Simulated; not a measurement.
# Electroresistance of Pt/BeO/Rh, part 3 of 6

Both polarities of the barrier in Pt/BeO/Rh, relaxed and compared. The lower electrode is Pt fcc(111), the upper one Rh fcc(111); the barrier is BeO wurtzite(0001) (whole bilayers). In the first transport cell, after relaxation, the nearest pair of electrode and barrier is Pt–O at 2.21 Å, along the normal, at the lower face and Rh–Be at 2.49 Å, along the normal, at the upper one. All share a net of side 2.807 Å, which strains the lower electrode by +0.0 %, the upper one by +3.6 % and the barrier by +3.6 %, against typed lattice constants near PBE's. The first steps treat the bulk electrodes alone.

PBE DFT, plane waves, PAW files (the session's first sound run).

So far. Step 4 (Relaxation, polarity O face on the lower electrode): The largest force component on a free atom ends at 0.032 eV/Å. The work functions of the outer faces are 5.72 and 5.09 eV.

## Step 5: T(E) of the junction, polarity O face on the lower electrode, gap between the electrodes 11.64 Å

This step: PBE DFT, plane waves, PAW files; ballistic transmission by layer matching between semi-infinite leads.

System of this step: Pt/BeO/Rh. The cell holds 24 atoms: 8 Pt, 4 O, 4 Be and 8 Rh. Its edges and angles: a = 2.807 Å, b = 2.807 Å, c = 56.880 Å, α = 90.0°, β = 90.0°, γ = 120.0°. Regions: left electrode, 8 atoms (8 Pt); barrier, 8 atoms (4 O and 4 Be); right electrode, 8 atoms (8 Rh). Vacuum lies along c.

The relaxed core is set between ideal electrode layers (this cell holds 8 atomic planes between the electrodes; where that differs from the relaxed slab, whole periods were copied in or cut out without a new relaxation), which the solver continues as semi-infinite leads. A wide energy window on a coarse mesh (18×18) shows where the Fermi level lies against the barrier's bands; the projected density of states shows how far the metals' states reach in.

input.yaml

```yaml
crystal:
  lattice:
    - [2.807, 0.0, 0.0]
    - [-1.4035, 2.4309333084, 0.0]
    - [0.0, 0.0, 56.8796858633]
  atoms:
    - { symbol: Pt, position: [0.66666667, 0.33333333, 0.1230667838] }
    - { symbol: Pt, position: [0.0, 0.0, 0.1634034628] }
    - { symbol: Pt, position: [0.33333333, 0.66666667, 0.2037401419] }
    - { symbol: Pt, position: [0.66666667, 0.33333333, 0.244076821] }
    - { symbol: Pt, position: [0.0, 0.0, 0.2844135] }
    - { symbol: Pt, position: [0.33333333, 0.66666667, 0.3247501791] }
    - { symbol: Pt, position: [0.66666667, 0.33333333, 0.3650868582] }
    - { symbol: Pt, position: [0.0, 0.0, 0.4054918685] }
    - { symbol: O, position: [0.0, 0.0, 0.4443593928] }
    - { symbol: Be, position: [0.33333333, 0.66666667, 0.4518846841] }
    - { symbol: O, position: [0.33333333, 0.66666667, 0.4817934027] }
    - { symbol: Be, position: [0.0, 0.0, 0.4901998713] }
    - { symbol: O, position: [0.0, 0.0, 0.5199256324] }
    - { symbol: Be, position: [0.33333333, 0.66666667, 0.5283383547] }
    - { symbol: O, position: [0.33333333, 0.66666667, 0.5581808014] }
    - { symbol: Be, position: [0.0, 0.0, 0.5664208579] }
    - { symbol: Rh, position: [0.0, 0.0, 0.6101338262] }
    - { symbol: Rh, position: [0.33333333, 0.66666667, 0.6479411192] }
    - { symbol: Rh, position: [0.66666667, 0.33333333, 0.6861064687] }
    - { symbol: Rh, position: [0.0, 0.0, 0.7242718182] }
    - { symbol: Rh, position: [0.33333333, 0.66666667, 0.7624371677] }
    - { symbol: Rh, position: [0.66666667, 0.33333333, 0.8006025172] }
    - { symbol: Rh, position: [0.0, 0.0, 0.8387678667] }
    - { symbol: Rh, position: [0.33333333, 0.66666667, 0.8769332162] }
kpoints:
  mp_grid: { grid: [12, 12, 1] }
scf:
  occupations: { method: fermi_dirac, width: 0.1 }
  max_iter: 150
hamiltonian:
  xc: pbe
output:
  transmission:
    kmesh: [18, 18]
    e_range: [-2, 3]
    de: 0.1
    leads: [[3, 4], [20, 21]]
  dos: { projected: true, e_range: [-6, 5], de: 0.05 }
  write_potential: true
  write_density: true
  volumetric_format: npy
  elf: true
```

Command:

```console
$ dft run input.yaml --threads 4 --pin off --max-ram 12288MiB --backend cpu --events-out ev --progress --plain --runs-dir out
```

Numbers of over 12 decimals in the logs are rounded to 6 here.

The log of the run:

```text
[...]
Crystal: 24 atoms, lattice volume = 388.126 Å³
Basis set: ecut = 420 eV, 7667 PW (Γ)
Bands: 188, of which v1, the nominal top of the filled ones, is band 156 counted from 1 (155 counted from 0)
Symmetry: 6 space group operations
[...]
k-points: 19 of 144 (time reversal used)
[...]
SCF iter   1: F=—  HF=-154058.306055 eV  |F-HF|=—  |Δ(HF+E_count)|=         —  Δρ=5.70e-2  dr2=2.44e3  ethr=1.77e-3  ⟨swp⟩=6.9  Hψ=14226  notcnv=0  defer=121
[...]
SCF iter  12: F=-154056.093426 eV  HF=-154056.093426 eV  |F-HF|=1.32e-8  |Δ(HF+E_count)|=  6.98e-10  Δρ=1.14e-6  dr2=1.47e-8  ethr=3.21e-11  ⟨swp⟩=11.5  Hψ=11034  notcnv=0
SCF 1 converged in 12 iterations: F = -154056.093426 eV  dr2 = 1.47e-8
[...]
transmission: 196 of 1924 steps passed
transmission: 388 of 1924 steps passed
[...]
transmission: 1924 of 1924 steps passed
WARN: The output density's exchange-correlation potential varies sharply where the density is thin. Do not read a vacuum level from v_tot or v_xc, or from such a field of the output density. On a cell that repeats whose density bears no net charge and no dipole along the vacuum's axis use v_es (v_loc + v_h of the components); under efield.dipole_correction with no amplitude use v_es + v_field, which holds any externa [...]
SCF converged after 12 iterations
Free energy (F): -154056.093426 eV
[...]
Internal energy: -154055.190550 eV  (E = F + TS)
E sigma→0 (E₀):  -154055.641988 eV
Entropy (-TS):   -0.902877 eV (-37.620 meV/atom)
Fermi energy:    13.435279 eV
[...]
--- Band table (eV; the first three rows and the last of 19) ---
  k-point 0: bands = [... 152 lower, 12.4498, 12.4526, 12.4526, 12.5824, 12.5824, 12.6574, 12.6574, 12.8528, ... 28 higher]
  k-point 1: bands = [... 152 lower, 12.4547, 12.4577, 12.4659, 12.5133, 12.6405, 12.6681, 12.7336, 12.7874, ... 28 higher]
  k-point 2: bands = [... 152 lower, 12.2154, 12.3308, 12.4008, 12.4962, 12.5531, 12.5774, 12.6989, 12.8874, ... 28 higher]
  k-point 18: bands = [... 152 lower, 13.3788, 13.5101, 13.5661, 13.5817, 13.6369, 13.7835, 13.7973, 13.8276, ... 28 higher]
--- Transmission ---
  basis      : 61 plane waves across, 52 finite elements along
  points     : 37, standing for a mesh of 18 x 18
  energies   : 51 from -2.000000 to 3.000000 eV about the Fermi level, 0.100000 eV apart; the leads are filled to 0.000000 eV, and channels, transmission and decay are at 0.000000 eV
  crystal 0  : Pt1, at the sites [3, 4], period 2.2943 Å, over 18.35 Å; its Hamiltonian steps by up to 9.3 meV
    offset         : up to 0.0000 Å between an atom of the period and one for which it stands
    channels       : 1.830247e0 a spin
    conductance    : none, the energies end too early or step too widely for 300 K: set another output.transmission.e_range or a lower de, or, where they end at an eighth of basis.ecutwfc, a higher one
    slowest decay  : 0.1748 /Å at (0.3333, 0.3333)
  crystal 1  : Rh1, at the sites [20, 21], period 2.1708 Å, over 15.20 Å; its Hamiltonian steps by up to 14.6 meV
[...]
channels       : 1.833333e0 a spin
[...]
junction   : crystal 0 to crystal 1, 15.73 to 41.58 Å
    transmission   : 3.034655e-4 a spin
[...]
```

Run time: 2.7 min. Hardware: 4 threads of Intel Xeon Platinum 8259CL at 2.50GHz (Skylake/Cascade Lake), shared host; peak memory 2.6 GiB.

Reading the cycles: dr2 is the Hartree energy of the density residual (eV), the measure of convergence; HF is the Harris–Foulkes estimate of the energy, which meets the free energy F at convergence.

This step gave:

```
free energy                                         : -154056.0934 eV
Fermi energy                                        : 13.44 eV
level to which the leads are filled                 : 0 eV from the Fermi level
transmission at the Fermi level (a spin, zone mean) : 3.03e-4
channels of the lower lead                          : 1.830
channels of the upper lead                          : 1.833
potential step in the lower lead                    : 9.3 meV
potential step in the upper lead                    : 14.6 meV
```

One spin. Table of transmission, zone mean by energy, zero at the Fermi level:

```csv
energy (eV),"transmission, zone mean"
-2.00,0.00190
-1.80,0.00104
-1.70,7.3e-4
-1.50,5.9e-4
-1.30,3.9e-4
-1.10,3.7e-4
-1.00,3.6e-4
-0.90,4.2e-4
-0.80,3.3e-4
-0.60,3.2e-4
-0.40,3.2e-4
-0.30,4.6e-4
-0.10,2.6e-4
0.00,3.0e-4
0.10,1.5e-4
0.20,1.6e-4
0.40,1.4e-4
0.60,8.2e-5
0.80,7.6e-5
0.90,6.9e-5
1.10,7.2e-5
1.30,6.9e-5
1.40,6.8e-5
1.60,6.5e-5
1.80,6.5e-5
2.00,7.6e-5
2.10,7.0e-5
2.30,1.3e-4
2.50,7.9e-5
2.70,8.9e-5
2.80,1.1e-4
3.00,2.7e-4
```

One spin. The open channels, zone mean by energy, zero at the Fermi level:

```csv
energy (eV),lower lead,upper lead
-2.00,1.85,1.70
-1.80,1.85,1.72
-1.70,1.77,1.62
-1.50,1.70,1.77
-1.30,1.59,1.88
-1.10,1.67,1.94
-1.00,1.80,1.93
-0.80,1.52,1.83
-0.60,1.69,1.74
-0.40,1.80,1.76
-0.30,1.93,1.74
-0.10,1.91,1.70
0.00,1.83,1.83
0.10,1.36,2.02
0.20,1.14,2.06
0.40,0.75,2.10
0.60,0.620,1.74
0.80,0.694,1.23
0.90,0.787,0.670
1.10,0.713,0.586
1.30,0.75,0.660
1.40,0.731,0.657
1.60,0.769,0.731
1.80,0.806,0.713
2.00,0.815,0.75
2.10,0.833,0.75
2.30,0.833,0.769
2.50,0.833,0.824
2.70,0.889,0.824
2.80,0.852,0.824
3.00,0.833,0.806
```

Transmission over k1 and k2. At 0.0000 eV from the Fermi level.

Values in units of 1e-3, 12 rows by 16 columns, each cell a mean:
```
0.0 0.2 0.1 0.2 0.2 0.1 0.2 0.1 0.2 0.0 0.0 0.0 0.0 0.1 0.0 0.0
0.0 0.1 0.2 0.3 0.3 0.2 0.3 0.3 0.1 0.2 0.1 0.0 0.1 0.1 0.1 0.0
0.0 0.1 0.4 0.3 0.1 0.1 0.1 0.1 0.2 0.3 0.3 0.1 0.0 0.1 0.1 0.0
0.0 0.1 0.2 0.1 0.1 0.0 0.1 0.1 0.1 0.1 0.1 0.1 0.1 0.0 0.0 0.0
0.0 0.1 0.4 0.2 0.0 0.1 0.6 3.2 3.0 0.3 0.1 0.1 0.3 0.2 0.1 0.0
0.2 0.2 0.2 0.2 0.1 0.1 0.6 7.9 3.3 4.9 0.3 0.1 0.2 0.2 0.1 0.2
0.0 0.0 0.1 0.3 0.3 0.1 0.1 0.6 6.1 5.0 0.6 0.1 0.1 0.3 0.3 0.1
0.0 0.0 0.0 0.1 0.2 0.1 0.1 0.1 0.3 0.4 0.2 0.1 0.0 0.1 0.2 0.1
0.0 0.0 0.1 0.0 0.1 0.1 0.3 0.2 0.1 0.0 0.0 0.0 0.1 0.3 0.3 0.1
0.0 0.1 0.1 0.1 0.1 0.0 0.2 0.3 0.2 0.3 0.2 0.2 0.3 0.2 0.3 0.1
0.0 0.0 0.0 0.1 0.1 0.0 0.0 0.0 0.2 0.2 0.3 0.2 0.2 0.2 0.1 0.1
0.2 0.0 0.0 0.0 0.0 0.0 0.0 0.0 0.3 0.0 0.1 0.0 0.0 0.0 0.0 0.1
```
Columns: k1 (b1) from -0.5 to 0.444; rows upwards: k2 (b2) from -0.5 to 0.444.

Open channels of the lower lead over k1 and k2. At 0.0000 eV from the Fermi level.

Values, 12 rows by 16 columns, each cell a mean:
```
2.04 2.19 1.89 2.63 3.00 3.00 2.48 1.74 2.85 1.59 1.22 1.15 1.89 1.44 1.26 1.04
1.96 1.96 2.78 2.33 1.96 1.67 1.67 2.26 2.33 2.26 1.89 1.52 1.15 0.56 1.11 1.04
2.11 3.00 2.56 1.81 2.00 1.33 1.00 1.59 2.00 2.07 2.56 2.70 2.52 1.56 1.26 2.22
2.11 3.00 2.33 1.15 1.33 1.56 1.15 1.00 1.93 1.26 1.22 2.26 2.81 2.00 1.41 1.04
1.96 1.96 2.44 1.33 1.15 1.00 1.52 1.37 1.89 1.00 1.00 1.15 2.07 2.44 1.81 1.37
1.44 2.48 2.67 2.00 1.81 1.67 1.67 1.96 1.96 1.67 1.67 1.81 2.00 2.22 2.33 2.63
1.96 1.59 1.78 2.52 1.96 1.22 1.00 1.00 1.96 1.59 1.22 1.00 1.37 1.67 2.70 1.52
1.89 1.07 1.56 2.44 2.63 1.44 1.00 1.00 1.89 1.07 1.44 1.37 1.00 1.00 2.56 2.70
1.96 1.67 1.44 1.59 2.52 2.89 1.96 1.96 1.93 1.26 1.00 1.44 2.00 1.56 2.63 3.00
1.96 1.52 0.78 0.93 1.48 2.00 2.33 2.63 2.00 1.78 1.00 1.15 1.70 2.00 2.78 2.41
1.89 1.15 1.44 1.30 1.67 1.22 1.52 1.37 2.93 2.41 2.78 3.00 3.00 2.78 2.41 1.74
1.37 1.67 1.67 1.96 1.96 1.67 1.67 1.96 1.67 1.74 2.11 2.33 2.33 2.11 1.74 2.26
```
Columns: k1 (b1) from -0.5 to 0.444; rows upwards: k2 (b2) from -0.5 to 0.444.

Open channels of the upper lead over k1 and k2. At 0.0000 eV from the Fermi level.

Ten even steps from '0' (1.00) to '9' (3.00):
```
595500055950000000
559955559955050050
059955055995000900
005555555555000000
005555555555500050
005055555555050000
555555555555555550
559555559955555955
999955559995555999
555955555995555595
505555555555555555
000005055555555050
005000555555555550
000000055555555550
000900059955055995
505005055995555995
500000005955000559
955000055955000055
```
Columns: k1 (b1) from -0.5 to 0.444; rows upwards: k2 (b2) from -0.5 to 0.444.

Projected DOS an atom over height of the atomic layer and energy from the Fermi level. Layers: Pt Pt Pt Pt Pt Pt Pt Pt BeO O Be O Be O Be Rh Rh Rh Rh Rh Rh Rh Rh; projections on atoms miss part of the total, and the computed bands can run out at the top of the range; a column is the mean of 2 neighbouring layers, the last of those left over.

Ten even steps from '0' (0.00 states/eV) to '9' (2.57 states/eV), each cell a mean:
```
000000000000
000000000000
000000000000
000000000000
000000000000
000000000001
000000000001
000000001111
101000013333
444400037788
766600035557
644500045658
644500035557
566500055559
544400057779
744700037775
788720025564
566652025555
566544236665
444432218782
544532303430
455521200000
```
Columns: height of the atomic layer (Å) from 8.15 to 49.9 (not evenly spaced); rows upwards: energy from the Fermi level (eV) from -6 to 5.

Valence density in the ca plane at fractional y = 0.000, with atoms of Pt and O and Be and Rh within 0.2 Å of it. It is the smooth field of the valence electrons, not physical close to the nuclei.

Ten steps, logarithmic in the rise over the least value, from '0' (0 e/Å³) to '9' (13 e/Å³), each cell a mean:
```
86300110136875200110112479984211111111112479
54201221124553101221101357753222221122222357
32111232101222101232100124432234432234432234
11012332100111012332000012211235532235532112
21012332101121012332100122221234432234432122
43101222112443101221101245642223321123322246
75200111135765200111111368874212211112212478
86300000146886200000012489985211110011112589
```
Columns run along c (16.0 Å, from fractional 0.45 to 0.73 of the cell), rows up along a (2.8 Å). Atoms in or near the plane, at fractional coordinates: Be at (0.49, 0.00), O at (0.52, 0.00), Be at (0.57, 0.00), Rh at (0.61, 0.00), Rh at (0.72, 0.00).

Electrostatic potential energy in the ca plane at fractional y = 0.000, with atoms of Pt and O and Be and Rh within 0.2 Å of it. With pseudopotentials it is smooth inside the atoms' cores, unlike the true potential.

Values in eV, 5 rows by 16 columns, each cell a mean:
```
 13  13  16  13  11 -37 -19  -4  -7  13 -16   0 -18  14  -6  -5
  9   2  12  -1  12  -1   7  14  11  14  10  14  11  13  11  12
  5  -8  10 -11  11  12  14  15  10  14  14  15  10  12  13  15
 11   7  14   6  12 -15  -2  11   8  14   5  12   5  14   8   8
 14  15  16  14   9 -40 -24 -11 -13  12 -25  -5 -28  14 -13 -11
```
Columns run along c (16.0 Å, from fractional 0.31 to 0.59 of the cell; values clipped at the 3rd and 97th percentile), rows up along a (2.8 Å). Atoms in or near the plane, at fractional coordinates: Pt at (0.41, 0.00), O at (0.44, 0.00), Be at (0.49, 0.00), O at (0.52, 0.00), Be at (0.57, 0.00).

ELF in the ca plane at fractional y = 0.000, with atoms of Pt and O and Be and Rh within 0.2 Å of it. It is the smooth field of the valence electrons, not physical close to the nuclei.

Ten even steps from '0' (0.00) to '9' (0.84), each cell a mean:
```
77522222211222332577742887872010007986971010
65322233222232233566632599951145313799951145
43223343322344322333321257621368721357621368
32223454333345422233320012111578730012112578
33223444333344322233321134311478730134311478
54322333222333323455531479841257522589831257
77422222212222233577742799971022105998961122
77522222111222332577743874872000018964872000
```
Columns run along c (16.0 Å, from fractional 0.28 to 0.57 of the cell), rows up along a (2.8 Å). Atoms in or near the plane, at fractional coordinates: Pt at (0.28, 0.00), Pt at (0.41, 0.00), O at (0.44, 0.00), Be at (0.49, 0.00), O at (0.52, 0.00).

At the Fermi level the transmission is 3.0e-4, as a zone mean for one spin on this coarse mesh. At the Fermi level the layers of this cell's barrier hold from 1.3e-4 to 0.070 states an eV and atom. In the worse lead the potential repeats within 15 meV, which the program lets pass.

[end of part 3 of 6]

[Logs are printed without paths, hosts, clocks, repeated set-up lines and the standing remarks that a program may print on its own settings, such as how far it seeks lower states.]

[Hosts, paths, dates, database ids (printed as entryN), source tags and the programs' standing remarks are cut or masked in the printed files.]
